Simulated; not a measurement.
Consider Na3TeBr (invented, antiperovskite type), space group Pm-3m.

Symmetry: Pm-3m, No. 221, cubic system. Conventional cell: a = 5.834 Å, b = 5.834 Å, c = 5.834 Å, α = 90.00°, β = 90.00°, γ = 90.00°. Nearest to Br lie 12 Na at 4.12 Å. Te has 6 Na at 2.92 Å nearest. Nearest to Na lie 2 Te at 2.92 Å. Farther neighbours and most contacts between anions are not listed.

```
Br Te Na
1.0
     5.83351    0.00000    0.00000
     0.00000    5.83351    0.00000
     0.00000    0.00000    5.83351
Br Te Na
1 1 3
Direct
  0.00000 0.00000 0.00000
  0.50000 0.50000 0.50000
  0.50000 0.50000 0.00000
  0.50000 0.00000 0.50000
  0.00000 0.50000 0.50000
```

Method: DFT PBE, scalar-relativistic, plane waves, PAW; PAW set soft_1. Run with cutoff 420 eV, 4×4×4 k-mesh, Gaussian occupations, smearing width 0.01 eV, band mesh 8×8×8, PAW set soft 1. Semilocal functionals usually give gaps that are too small, and light masses that are too light along with them. Spin–orbit coupling is left out, which can shift and split bands of the heavier elements. The structure was built on a prototype and is not known to exist; its stability against other structures was not tested.

Question: What does the calculation give for the electronic bands?

The 50 valence electrons fill 25 bands exactly, which allows a gap. On this path the gap is direct, 2.41 eV, with the valence top at Γ and the conduction bottom at Γ.

The electronic bands at the labelled points (eV, zero at the Fermi level of the run; v1 is the highest filled band, c1 the lowest empty one):

```
    point     v4     v3     v2     v1    c1    c2    c3    c4
        Γ  -1.93  -1.21  -1.21  -1.21  1.21  3.29  3.29  5.90
  halfway  -1.85  -1.61  -1.29  -1.29  1.89  3.55  3.70  5.33
        X  -1.72  -1.72  -1.42  -1.42  2.89  3.46  4.13  4.68
  halfway  -1.71  -1.49  -1.39  -1.38  3.06  3.06  4.50  4.58
        M  -1.69  -1.37  -1.34  -1.34  2.69  3.08  4.57  4.57
  halfway  -1.79  -1.66  -1.33  -1.29  2.31  3.60  4.12  4.70
        Γ  -1.93  -1.21  -1.21  -1.21  1.21  3.29  3.29  5.90
  halfway  -2.06  -1.46  -1.42  -1.42  2.76  4.10  4.10  4.13
        R  -1.91  -1.90  -1.90  -1.90  3.83  3.83  3.83  5.23
  halfway  -1.81  -1.68  -1.46  -1.35  3.22  3.60  3.99  4.38
        X  -1.72  -1.72  -1.42  -1.42  2.89  3.46  4.13  4.68
jump to R  -1.91  -1.90  -1.90  -1.90  3.83  3.83  3.83  5.23
  halfway  -1.80  -1.66  -1.51  -1.51  3.17  3.92  4.07  4.07
        M  -1.69  -1.37  -1.34  -1.34  2.69  3.08  4.57  4.57
```

Wall times in the study that this comes from, which may hold more runs than are used here (PBE, Na3TeBr, 5 atoms, k-mesh 4×4×4, cutoff 420 eV), all on 4 threads of Arm Neoverse V2, shared host:

| run | dense mesh | runs | wall time |
| --- | --- | --- | --- |
| SCF | – | 2 | 1.3 to 4.3 s each |
| SCF, dense-mesh levels and bands, from a saved state | 8×8×8 | 1 | 4.1 s |
| SCF and states at listed k-points, from a saved state | – | 1 | 6.6 s |
| SCF and states at listed k-points | – | 6 | 1.5 to 2.4 s each |
| DFPT phonons | – | 1 | 33 s |

Each time is that of one step. Some steps read the files of earlier runs, which need not all be listed here.

[Launcher and loader lines and one remark on files are left out of these logs.]

[Logs are printed without paths, hosts, clocks, repeated set-up lines and the standing remarks that a program may print on its own settings, such as how far it seeks lower states.]

[Hosts, paths, dates, database ids (printed as entryN), source tags and the programs' standing remarks are cut or masked in the printed files.]
